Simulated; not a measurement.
# 1T-GeS2 bilayer (AB) in a perpendicular field, part 3 of 3

Aim: how the 1T-GeS2 bilayer (AB) screens a field along its normal, and what the field does to its bands. A positive field points along +c.

Plane-wave DFT, PBE-D3(BJ), built-in PAW (the session's first sound run).

So far, gap along the path (eV): step 3 (single point, field 0) 0.521; step 4 (field 0.1 V/Å) 0.481; step 5 (field -0.1 V/Å) 0.481; step 6 (field 0.5 V/Å) 0.203; step 7 (field -0.3 V/Å) 0.334.

## Step 9: With spin-orbit coupling, k-mesh 12×12×1

This step: plane-wave DFT, PBE, fully relativistic PAW with spin-orbit coupling.

Heavy atoms split their bands by spin-orbit coupling, so this run uses fully relativistic files and two-component states.

The input, input.yaml:

```yaml
crystal:
  lattice:
    - [3.4134233906, 0.0, 0.0]
    - [-1.7067116953, 2.9561113701, 0.0]
    - [0.0, 0.0, 26.712337466]
  atoms:
    - { symbol: S, position: [0.6666666667, 0.3333333333, 0.3369229672] }
    - { symbol: Ge, position: [0.0, 0.0, 0.3892295609] }
    - { symbol: S, position: [0.3333333333, 0.6666666667, 0.4414623766] }
    - { symbol: S, position: [0.0, 0.0, 0.5585376234] }
    - { symbol: Ge, position: [0.3333333333, 0.6666666667, 0.6107704391] }
    - { symbol: S, position: [0.6666666667, 0.3333333333, 0.6630770328] }
kpoints:
  mp_grid: { grid: [12, 12, 1] }
  band_path: { path: [[0, 0, 0], [0.12, 0, 0]], npoints: 24 }
hamiltonian:
  xc: pbe
  pseudopotentials: { kind: paw_fr }
magnetization:
  noncollinear: true
  spin_orbit: true
scf:
  occupations: { method: fermi_dirac, width: 0.05 }
  convergence: { dr2_threshold: 1.0e-09 }
efield:
  axis: 3
  dipole_correction: true
  ramp_position: 0.97
  ramp_width: 0.06
  amplitude: 0
output:
  write_potential: true
  write_density: true
  volumetric_format: npy
```

Launch:

```sh
dft run input.yaml --threads 4 --pin off --max-ram 6144MiB --backend cpu --events-out ev --progress --plain --runs-dir out
```

Numbers of over 12 decimals in the logs are rounded to 6 here.

Output:

```text
[...]
non-collinear run that drives no moment, with spin-orbit: no starting moment large enough to seed its density (crystal.atoms[].spin), no starting occupations that ask for one, no magnetisation constraint and no magnetic field, so the semilocal B_xc is pinned to zero
Crystal: 6 atoms, lattice volume = 269.540 Å³
Basis set: ecut = 420 eV, 5261 PW (Γ)
Bands: 64, of which v1, the nominal top of the filled ones, is band 52 counted from 1 (51 counted from 0)
Symmetry: 6 space group operations + 6 with time reversal
k-points: 19 of 144 (time reversal used)
Projection manifold: j_resolved (fully-relativistic pseudo-atomic orbitals)
[...]
SCF iter   1: F=—  HF=-12200.184637 eV  |F-HF|=—  |Δ(HF+E_count)|=         —  Δρ=2.87e-2  dr2=2.30e0  dr2_m=0.00e0 (ungated)  ethr=3.10e-3  |M|=0.00e0 ∫|m|=0.00e0 μB  |m|>n=0.0e0 m-floor=0.0e0 τ_xc=0.0e0  β_m=0.30  p=0.000 e·Å  D=1.36e-13 V/Å  ΔV_dip=-0.00 eV  dr2_dipole=8.84e-8  V_vac-E_F(+/−)=6.69/6.69 eV  ⟨swp⟩=7.7  Hψ=6117  notcnv=0  defer=13
[...]
SCF iter  15: F=-12199.577658 eV  HF=-12199.577658 eV  |F-HF|=8.73e-11  |Δ(HF+E_count)|=  1.13e-10  Δρ=1.48e-7  dr2=1.14e-10  dr2_m=0.00e0 (ungated)  ethr=1.92e-12  |M|=0.00e0 ∫|m|=0.00e0 μB  |m|>n=0.0e0 m-floor=0.0e0 τ_xc=0.0e0  p=0.000 e·Å  D=1.32e-8 V/Å  ΔV_dip=-0.00 eV  dr2_dipole=2.73e-13  V_vac-E_F(+/−)=6.08/6.08 eV  ⟨swp⟩=1.0  Hψ=2590  notcnv=0
SCF 1 converged in 15 iterations: F = -12199.577658 eV  dr2 = 1.14e-10
[...]
SCF converged after 15 iterations
Magnetization: |M| = 0.0000 μB,  M = (+0.0000, +0.0000, +0.0000) μB
Absolute magnetization: 0.0000 μB (∫|m|)
  site 0: m = (+0.0000, +0.0000, +0.0000) μB, |m| = 0.0000 μB  (R = 1.00 Å)
  site 1: m = (+0.0000, +0.0000, +0.0000) μB, |m| = 0.0000 μB  (R = 1.00 Å)
  site 2: m = (+0.0000, +0.0000, +0.0000) μB, |m| = 0.0000 μB  (R = 1.00 Å)
  site 3: m = (+0.0000, +0.0000, +0.0000) μB, |m| = 0.0000 μB  (R = 1.00 Å)
  site 4: m = (+0.0000, +0.0000, +0.0000) μB, |m| = 0.0000 μB  (R = 1.00 Å)
  site 5: m = (+0.0000, +0.0000, +0.0000) μB, |m| = 0.0000 μB  (R = 1.00 Å)
Free energy (F): -12199.577658 eV
[...]
Internal energy: -12199.577362 eV  (E = F + TS)
E sigma→0 (E₀):  -12199.577510 eV
Entropy (-TS):   -0.000297 eV (-0.049 meV/atom)
Fermi energy:    -0.409566 eV
Dipole field:    D = 0.000001 V/Å  (p = 0.000001 e·Å, saw-weighted, corrected)
Work function:   Φ+ = 6.0777 eV   Φ− = 6.0777 eV
[...]
--- Band table (eV; the first three rows and the last of 19) ---
  k-point 0: bands = [... 48 lower, -0.9120, -0.9120, -0.8749, -0.8749, 1.4779, 1.4779, 1.9812, 1.9812, ... 8 higher]
  k-point 1: bands = [... 48 lower, -0.7967, -0.7967, -0.7459, -0.7459, 1.9030, 1.9030, 2.2037, 2.2037, ... 8 higher]
  k-point 2: bands = [... 48 lower, -0.7796, -0.7796, -0.7069, -0.7069, 1.9647, 1.9647, 2.0114, 2.0114, ... 8 higher]
  k-point 18: bands = [... 48 lower, -1.7897, -1.7897, -1.6553, -1.6553, 1.4038, 1.4038, 1.4044, 1.4044, ... 8 higher]
```

Elapsed: 43 s, on 4 threads of Intel Xeon Platinum 8488C (Sapphire Rapids), shared host; peak memory 1.9 GiB; 2.8 min of CPU time.

This step gave:

* energy at zero smearing: -12199.5775 eV
* dipole along the normal: 9.21e-7 e·Å
* gap along the path: 2.183 eV
* smallest direct gap along the path: 2.353 eV
* gap, the smaller of path and mesh: 0.5264 eV

The electronic bands at the labelled points (eV, zero at the Fermi level of the run, which the smearing sets inside the gap):

```tsv
point	band 49	band 50	band 51	band 52	band 53	band 54	band 55	band 56
Γ	-0.50	-0.50	-0.47	-0.47	1.89	1.89	2.39	2.39
halfway	-0.43	-0.43	-0.38	-0.38	2.15	2.15	2.54	2.54
end	-0.36	-0.36	-0.30	-0.30	2.47	2.47	2.62	2.62
```

The gap is 0.53 eV. The band edges sampled here don't span that gap, so no ionisation energy or affinity is read off.

## Step 10: With spin-orbit coupling, k-mesh 12×12×1, field 0.1 V/Å

The same in a field along the normal.

Changes to input.yaml since step 9:

```diff
@@ -29,3 +29,3 @@
   ramp_width: 0.06
-  amplitude: 0
+  amplitude: 0.1
 output:
```

Output:

```text
[...]
Crystal: 6 atoms, lattice volume = 269.540 Å³
Basis set: ecut = 420 eV, 5261 PW (Γ)
Bands: 64, of which v1, the nominal top of the filled ones, is band 52 counted from 1 (51 counted from 0)
Symmetry: 6 space group operations + 6 with time reversal
k-points: 19 of 144 (time reversal used)
[...]
k-point 1: bands = [... 48 lower, -0.8307, -0.8305, -0.7127, -0.7126, 1.8925, 1.8936, 2.2124, 2.2133, ... 8 higher]
  k-point 2: bands = [... 48 lower, -0.8081, -0.8080, -0.6792, -0.6791, 1.9291, 1.9298, 2.0454, 2.0464, ... 8 higher]
  k-point 18: bands = [... 48 lower, -1.7574, -1.7425, -1.6428, -1.6359, 1.3508, 1.3514, 1.4562, 1.4567, ... 8 higher]
[key lines of the parts left out:]
SCF converged after 16 iterations
Magnetization: |M| = 0.0000 μB,  M = (+0.0000, +0.0000, +0.0000) μB
Free energy (F): -12199.580335 eV
Fermi energy:    -0.403133 eV
Dipole field:    D = 0.035948 V/Å  (p = 0.053548 e·Å, saw-weighted, corrected)
```

Elapsed: 44 s, on 4 threads; peak memory 1.9 GiB; 2.9 min of CPU time.

Numbers from this step:

```
energy at zero smearing            : -12199.5801 eV
dipole along the normal            : 0.05355 e·Å
gap along the path                 : 2.146 eV
smallest direct gap along the path : 2.309 eV
gap, the smaller of path and mesh  : 0.4901 eV
```

The dipole is 0.0535 e·Å, and the gap 0.490 eV.

## Step 11: Varying the input

This step: plane-wave DFT, PBE-D3(BJ), built-in PAW.

A run with a changed input: it repeats the earlier run at 0.1 V/Å with efield.dipole_correction from true to false and efield.amplitude from 0.1 to 0.3.

input.yaml, the sections that differ from step 10:

```yaml
kpoints:
  mp_grid: { grid: [18, 18, 1] }
  band_path:
    path: [[0, 0, 0], [0.5, 0, 0], [0.33333333, 0.33333333, 0], [0, 0, 0]]
    npoints: 16
hamiltonian:
  xc: pbe
  dispersion: d3bj
scf:
  occupations: { method: fermi_dirac, width: 0.05 }
  convergence: { dr2_threshold: 1.0e-10 }
efield:
  axis: 3
  dipole_correction: false
  ramp_position: 0.97
  ramp_width: 0.06
  amplitude: 0.3
# crystal, output: as in step 10
# magnetization: removed
```

Output:

```text
[...]
Crystal: 6 atoms, lattice volume = 269.540 Å³
Basis set: ecut = 420 eV, 5261 PW (Γ)
Bands: 32, of which v1, the nominal top of the filled ones, is band 26 counted from 1 (25 counted from 0)
Symmetry: 6 space group operations
k-points: 37 of 324 (time reversal used)
[...]
SCF iter   1: F=—  HF=-12201.453176 eV  |F-HF|=—  |Δ(HF+E_count)|=         —  Δρ=1.16e-2  dr2=1.14e1  ethr=1.77e-3  p=-0.000 e·Å  V_vac-E_F(+/−)=9.20/2.41 eV  ⟨swp⟩=10.7  Hψ=6835  notcnv=0  defer=16
[...]
SCF iter  15: F=-12201.033173 eV  HF=-12201.033173 eV  |F-HF|=0.00e0  |Δ(HF+E_count)|=  2.18e-11  Δρ=7.01e-8  dr2=4.18e-11  ethr=1.00e-12  p=0.256 e·Å  V_vac-E_F(+/−)=9.36/3.27 eV  ⟨swp⟩=10.3  Hψ=4074  notcnv=0
SCF 1 converged in 15 iterations: F = -12201.033173 eV  dr2 = 4.18e-11
[...]
SCF converged after 15 iterations
Free energy (F): -12201.033173 eV
[...]
Internal energy: -12201.031256 eV  (E = F + TS)
E sigma→0 (E₀):  -12201.032214 eV
Entropy (-TS):   -0.001917 eV (-0.320 meV/atom)
Fermi energy:    -0.377481 eV
Dipole field:    D = 0.172177 V/Å  (p = 0.256469 e·Å, saw-weighted)
Work function:   not extracted (applied field tilts the vacuum); planar V_es + V_field profile in the machine report
[...]
--- Band table (eV; the first three rows and the last of 37) ---
  k-point 0: bands = [... 22 lower, -1.0622, -1.0622, -0.7064, -0.7064, 1.3765, 2.0593, 3.1305, 3.5746, ... 2 higher]
  k-point 1: bands = [... 22 lower, -1.2626, -1.0537, -0.8452, -0.6100, 1.5966, 2.2096, 3.3536, 3.6482, ... 2 higher]
  k-point 2: bands = [... 22 lower, -1.4149, -1.2552, -0.9717, -0.5254, 1.8767, 2.3637, 3.5463, 3.8641, ... 2 higher]
  k-point 36: bands = [... 22 lower, -2.0316, -2.0029, -1.6073, -1.4928, 1.1751, 1.6161, 4.7775, 5.0546, ... 2 higher]
```

Wall time 12 s (4 threads); peak memory 0.78 GiB; 44 s of CPU time.

```tsv
quantity	this run	earlier run	difference
dipole along the normal (e·Å)	0.2565	0.05345	0.20
gap along the path (eV)	0.2189	0.4812	-0.26
smallest direct gap along the path (eV)	0.6706	0.9212	-0.25
```

The applied field differs, and the slope found earlier predicts a dipole of 0.160 e·Å; this run gives 0.256 e·Å, 0.096 e·Å more.

With the dipole correction off, the periodic images add a field of their own to the typed one.

Besides the dipole, what moves beyond 0.01 in its unit (for the dipole 0.5 % and 5e-5 e·Å): gap along the path (-0.262 eV) and smallest direct gap along the path (-0.251 eV).

These numbers are not those of the isolated slab.

## Step 12: Results

- gap without field: 0.521 eV
- ionisation energy, upper face: 6.37 eV
- electron affinity, upper face: 5.85 eV
- equivalent conductor thickness, atoms held: 9.59 Å

**Reading.** The induced dipole equals that of a perfect conductor 9.59 Å thick, while the outer atoms lie 8.71 Å apart; an out-of-plane ε follows only once a thickness t is chosen, by 1 − 1/ε = 9.59 Å / t. The gap goes from 0.52 eV to 0.20 eV at 0.5 V/Å. With the field reversed the gap is 0.33 eV at -0.3 V/Å. Semilocal functionals give gaps that are too small, and excitons are not included. The field series itself is without spin-orbit coupling.

[Logs are printed without paths, hosts, clocks, repeated set-up lines and the standing remarks that a program may print on its own settings, such as how far it seeks lower states.]

[Hosts, paths, dates, database ids (printed as entryN), source tags and the programs' standing remarks are cut or masked in the printed files.]

[Maps of the electrostatic potential energy from the program leave out the sawtooth potential of an applied field or a dipole correction, so their vacuum need not be flat; planar profiles and work functions include it.]
